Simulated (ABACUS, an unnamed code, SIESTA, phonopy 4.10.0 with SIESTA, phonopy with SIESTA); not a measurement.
# Y3Be (Pm-3m): frozen phonons in the unit cell, part 3 of 3

Is this structure of Y3Be (Pm-3m) stable at the zone centre, and do the programs agree?

unnamed code; DFT LDA, scalar-relativistic, plane waves, PAW (first level; the others are named where they enter).

So far. Step 6 (Reference phonons by linear response): The lowest optical mode at Γ lies at 60 cm⁻¹. Step 8 (Displaced cells, SIESTA LDA DZP): The largest force components lie between 0.068 and 0.18 eV/Å.

The structure was built from a prototype and need not be the compound's stable phase.

**9. From forces to phonons, SIESTA LDA DZP**

Level of this step: DFT LDA, numerical atomic orbitals (DZP), PseudoDojo norm-conserving pseudopotentials converted to PSML (phonopy 4.10.0 with SIESTA).

Forces over shifts give the constants, symmetry fills in the rest, and the drift of the forces is removed so that the acoustic modes vanish at Γ.

phonons.py reads:

```python
import numpy as np
import phonopy

ph = phonopy.load('phonopy_disp.yaml', produce_fc=False, is_nac=False)
f = np.load('forces.npy')
ph.forces = f - f.mean(axis=1, keepdims=True)
ph.produce_force_constants()
ph.symmetrize_force_constants()
ph.run_qpoints([[0, 0, 0]])
print('THz', np.round(ph.qpoints.frequencies[0], 3))
ph.set_irreps([0, 0, 0], degeneracy_tolerance=0.05)
ph.show_irreps()
```

Launch:

```console
$ python phonons.py
```

Output:

```text
THz [-0.     0.     0.     0.474  0.474  0.474  5.609  5.609  5.609  8.004
  8.004  8.004]

-------------------------------
  Irreducible representations
-------------------------------
q-point: [0. 0. 0.]
Point group: m-3m
Point group at q-point: m-3m

Original rotation matrices:

     1         2         3         4         5         6
 --------  --------  --------  --------  --------  --------
  1  0  0  -1  0  0   0 -1  0   0  1  0  -1  0  0   1  0  0
  0  1  0   0 -1  0   1  0  0  -1  0  0   0 -1  0   0  1  0
  0  0  1   0  0 -1   0  0  1   0  0 -1   0  0  1   0  0 -1

     7         8         9        10        11        12
 --------  --------  --------  --------  --------  --------
  0  1  0   0 -1  0   1  0  0  -1  0  0   0 -1  0   0  1  0
 -1  0  0   1  0  0   0 -1  0   0  1  0  -1  0  0   1  0  0
  0  0  1   0  0 -1   0  0 -1   0  0  1   0  0 -1   0  0  1

    13        14        15        16        17        18
 --------  --------  --------  --------  --------  --------
 -1  0  0   1  0  0   0  1  0   0 -1  0   0  0  1   0  0 -1
  0  1  0   0 -1  0   1  0  0  -1  0  0   1  0  0  -1  0  0
  0  0 -1   0  0  1   0  0 -1   0  0  1   0  1  0   0 -1  0

    19        20        21        22        23        24
 --------  --------  --------  --------  --------  --------
  0  0  1   0  0 -1   0  0  1   0  0 -1   0  0  1   0  0 -1
  0 -1  0   0  1  0  -1  0  0   1  0  0   0  1  0   0 -1  0
  1  0  0  -1  0  0   0 -1  0   0  1  0  -1  0  0   1  0  0

    25        26        27        28        29        30
 --------  --------  --------  --------  --------  --------
  0  0 -1   0  0  1   0  0 -1   0  0  1   0  0 -1   0  0  1
  1  0  0  -1  0  0   0 -1  0   0  1  0  -1  0  0   1  0  0
  0 -1  0   0  1  0  -1  0  0   1  0  0   0  1  0   0 -1  0

    31        32        33        34        35        36
 --------  --------  --------  --------  --------  --------
  0  0 -1   0  0  1   0  1  0   0 -1  0   1  0  0  -1  0  0
[...]
37        38        39        40        41        42
 --------  --------  --------  --------  --------  --------
[...]
43        44        45        46        47        48
 --------  --------  --------  --------  --------  --------
[...]
Transformation matrix:

 1.000  0.000  0.000
 0.000  1.000  0.000
 0.000  0.000  1.000

Rotation matrices after transformation matrix:

     E         i        C4        S4       C4^2       sgh
 --------  --------  --------  --------  --------  --------
[...]
C4        S4       C4^2       sgh       C2        sgd
 --------  --------  --------  --------  --------  --------
[...]
C4^2       sgh       C2        sgd       C3        S6
 --------  --------  --------  --------  --------  --------
[...]
C2        sgd       C3        S6        C4        S4
 --------  --------  --------  --------  --------  --------
[...]
C3        S6        C2        sgd       C3        S6
 --------  --------  --------  --------  --------  --------
[...]
C4        S4        C3        S6        C4        S4
 --------  --------  --------  --------  --------  --------
[...]
0  1  0   0 -1  0   0  0  1   0  0 -1   0  0  1   0  0 -1
  1  0  0  -1  0  0   1  0  0  -1  0  0   0 -1  0   0  1  0

    C3        S6        C2        sgd       C3        S6
 --------  --------  --------  --------  --------  --------
  0 -1  0   0  1  0  -1  0  0   1  0  0   0 -1  0   0  1  0
  0  0  1   0  0 -1   0  0  1   0  0 -1   0  0 -1   0  0  1
 -1  0  0   1  0  0   0  1  0   0 -1  0   1  0  0  -1  0  0

    C2        sgd       C3        S6        C4        S4
 --------  --------  --------  --------  --------  --------
 -1  0  0   1  0  0   0  1  0   0 -1  0   1  0  0  -1  0  0
  0  0 -1   0  0  1   0  0 -1   0  0  1   0  0 -1   0  0  1
  0 -1  0   0  1  0  -1  0  0   1  0  0   0  1  0   0 -1  0

Character table:

  1 (  -0.000): T1u
    ( 3,   0.0) ( 3, 180.0) ( 1,   0.0) ( 1, 180.0) ( 1, 180.0) ( 1,   0.0)
    ( 1,   0.0) ( 1, 180.0) ( 1, 180.0) ( 1,   0.0) ( 1, 180.0) ( 1,   0.0)
    ( 1, 180.0) ( 1,   0.0) ( 1, 180.0) ( 1,   0.0) ( 0,   0.0) ( 0,   0.0)
    ( 1, 180.0) ( 1,   0.0) ( 0,   0.0) ( 0,   0.0) ( 1,   0.0) ( 1, 180.0)
    ( 0,   0.0) ( 0,   0.0) ( 1, 180.0) ( 1,   0.0) ( 0,   0.0) ( 0,   0.0)
    ( 1,   0.0) ( 1, 180.0) ( 0,   0.0) ( 0,   0.0) ( 1,   0.0) ( 1, 180.0)
    ( 0,   0.0) ( 0,   0.0) ( 1, 180.0) ( 1,   0.0) ( 0,   0.0) ( 0,   0.0)
    ( 1, 180.0) ( 1,   0.0) ( 0,   0.0) ( 0,   0.0) ( 1,   0.0) ( 1, 180.0)

  4 (   0.474): T2u
    ( 3,   0.0) ( 3, 180.0) ( 1, 180.0) ( 1,   0.0) ( 1, 180.0) ( 1,   0.0)
    ( 1, 180.0) ( 1,   0.0) ( 1, 180.0) ( 1,   0.0) ( 1,   0.0) ( 1, 180.0)
    ( 1, 180.0) ( 1,   0.0) ( 1,   0.0) ( 1, 180.0) ( 0,   0.0) ( 0,   0.0)
    ( 1,   0.0) ( 1, 180.0) ( 0,   0.0) ( 0,   0.0) ( 1, 180.0) ( 1,   0.0)
    ( 0,   0.0) ( 0,   0.0) ( 1,   0.0) ( 1, 180.0) ( 0,   0.0) ( 0,   0.0)
    ( 1, 180.0) ( 1,   0.0) ( 0,   0.0) ( 0,   0.0) ( 1, 180.0) ( 1,   0.0)
    ( 0,   0.0) ( 0,   0.0) ( 1,   0.0) ( 1, 180.0) ( 0,   0.0) ( 0,   0.0)
    ( 1,   0.0) ( 1, 180.0) ( 0,   0.0) ( 0,   0.0) ( 1, 180.0) ( 1,   0.0)

  7 (   5.609): T1u
[...]
10 (   8.004): T1u
    ( 3,   0.0) ( 3, 180.0) ( 1,   0.0) ( 1, 180.0) ( 1, 180.0) ( 1,   0.0)
    ( 1,   0.0) ( 1, 180.0) ( 1, 180.0) ( 1,   0.0) ( 1, 180.0) ( 1,   0.0)
    ( 1, 180.0) ( 1,   0.0) ( 1, 180.0) ( 1,   0.0) ( 0,   0.0) ( 0,   0.0)
    ( 1, 180.0) ( 1,   0.0) ( 0,   0.0) ( 0,   0.0) ( 1,   0.0) ( 1, 180.0)
    ( 0,   0.0) ( 0,   0.0) ( 1, 180.0) ( 1,   0.0) ( 0,   0.0) ( 0,   0.0)
    ( 1,   0.0) ( 1, 180.0) ( 0,   0.0) ( 0,   0.0) ( 1,   0.0) ( 1, 180.0)
    ( 0,   0.0) ( 0,   0.0) ( 1, 180.0) ( 1,   0.0) ( 0,   0.0) ( 0,   0.0)
    ( 1, 180.0) ( 1,   0.0) ( 0,   0.0) ( 0,   0.0) ( 1,   0.0) ( 1, 180.0)
```

Numbers from this step:

| Item | Value |
| --- | --- |
| highest optical zone-centre mode (no LO-TO term) | 267.0 cm⁻¹ |
| lowest optical zone-centre mode | 15.81 cm⁻¹ |

No LO-TO term; unit eigenvectors of the mass-weighted matrix. The modes at Γ (shares of kinetic energy by element, %):

| mode | frequency (cm⁻¹) | symmetry | Be % | Y % |
| --- | --- | --- | --- | --- |
| 1 | 0.0 | T1u | 3 | 97 |
| 2 | 0.0 | T1u | 3 | 97 |
| 3 | 0.0 | T1u | 3 | 97 |
| 4 | 15.8 | T2u | 0 | 100 |
| 5 | 15.8 | T2u | 0 | 100 |
| 6 | 15.8 | T2u | 0 | 100 |
| 7 | 187.1 | T1u | 3 | 97 |
| 8 | 187.1 | T1u | 3 | 97 |
| 9 | 187.1 | T1u | 3 | 97 |
| 10 | 267.0 | T1u | 93 | 7 |
| 11 | 267.0 | T1u | 93 | 7 |
| 12 | 267.0 | T1u | 93 | 7 |

Displacements in mode 5 (15.8 cm⁻¹), the largest set to 1:
```
Be1  0.00  0.00  0.00
Y2   0.00  0.42  1.00
Y3   0.02  0.00 -1.00
Y4  -0.02 -0.42  0.00
```

Displacements in mode 11 (267.0 cm⁻¹), the largest set to 1:
```
Be1  0.00  0.18  1.00
Y2   0.00  0.00 -0.01
Y3   0.00 -0.01 -0.01
Y4   0.00  0.00 -0.08
```

The highest optical mode goes from 223 cm⁻¹ in the first level to 267 cm⁻¹ in the same cell.

**10. The two compared: unnamed-code LDA and SIESTA LDA DZP**

Both runs label their modes, so like is set beside like.

Worked out from the results:

```yaml
root_mean_square_difference: 36.48 cm⁻¹
largest_difference: 44.1 cm⁻¹
```

Optical modes, paired by symmetry label. Frequencies side by side, by row:

| q (reciprocal lattice) | mode | unnamed-code LDA (cm⁻¹) | SIESTA LDA DZP (cm⁻¹) |
| --- | --- | --- | --- |
| 0 0 0 | 4 | 59.9 | 15.8 |
| 0 0 0 | 5 | 59.9 | 15.8 |
| 0 0 0 | 6 | 59.9 | 15.8 |
| 0 0 0 | 7 | 177 | 187.1 |
| 0 0 0 | 8 | 177 | 187.1 |
| 0 0 0 | 9 | 177 | 187.1 |
| 0 0 0 | 10 | 222.9 | 267 |
| 0 0 0 | 11 | 222.9 | 267 |
| 0 0 0 | 12 | 222.9 | 267 |

The largest difference on the solved modes is 44.1 cm⁻¹, 20 % of the first level's highest frequency, on a mode that goes from 60 to 16 cm⁻¹. With one functional a miss of this size is no scatter between programs: it points to the atomic-orbital basis or the pseudopotentials of the second run.

**11. All levels side by side**

Results are set side by side.

Optical modes at the zone centre, no LO-TO term. Levels:

| level | volume (Å³/atom) | highest (cm⁻¹) | median (cm⁻¹) | lowest optical (cm⁻¹) | imaginary modes | CPU time (s) |
| --- | --- | --- | --- | --- | --- | --- |
| unnamed-code LDA | 23.52 | 222.9 | 177 | 59.9 | 0 | 76.6 |
| SIESTA LDA DZP | 23.52 | 267 | 187.1 | 15.8 | 0 | – |

The highest mode spans 222.9 to 267.0 cm⁻¹ over the rows.

**12. Outcome**

| Item | Value |
| --- | --- |
| space group after relaxation | Pm-3m |
| volume per atom | 23.5 Å³ |
| highest and lowest optical mode, unnamed-code LDA | 223 and 60 cm⁻¹ |
| highest and lowest optical mode, SIESTA LDA DZP | 267 and 16 cm⁻¹ |
| highest optical zone-centre mode (no LO-TO term) (first level) | 222.9 cm⁻¹ |

What this shows: With unnamed-code LDA the optical modes of Y3Be at the zone centre run from 60 to 223 cm⁻¹, so it is stable at Γ. In the first level's cell, SIESTA LDA DZP misses unnamed-code LDA by 16 % of its highest frequency (root mean square). No phonons were obtained from ABACUS LDA. No row of the table has an imaginary mode at the zone centre; other wavevectors were not solved. These are harmonic frequencies at zero temperature: anharmonic shifts and linewidths and thermal expansion are left out. In a metal the frequencies hang on the k mesh and the smearing, most of all near Kohn anomalies. The runs are without spin polarisation, although the cell has an odd electron count or an open d or f shell, so a magnetic state was not tested. The structure is a hypothetical one, built on a prototype. The electrons are smeared by 0.1 eV in the forces, which acts like an electron temperature; in a metal or semimetal, modes can move by several per cent with it and with the k mesh.

Wall times in the study that this comes from, which may hold more runs than are used here (LDA, Y3Be, 4 atoms), all on 2 threads of Intel Xeon 6975P-C (Granite Rapids), shared host:

| program | run | k-mesh | cutoff | basis | supercell | runs | wall time |
| --- | --- | --- | --- | --- | --- | --- | --- |
| unnamed code | SCF | 4×4×4 | 420 eV | – | – | 1 | 0.46 s |
| unnamed code | cell relaxation | 10×10×10 | 420 eV | – | – | 3 | 3.5 to 8.9 s each |
| unnamed code | DFPT phonons | 10×10×10 | 420 eV | – | – | 1 | 40 s |

[Host names and launcher messages were left out of these logs when they were recorded.]

[Logs are printed without paths, hosts, clocks, repeated set-up lines and the standing remarks that a program may print on its own settings, such as how far it seeks lower states.]

[Hosts, paths, dates, database ids (printed as entryN), source tags and the programs' standing remarks are cut or masked in the printed files.]
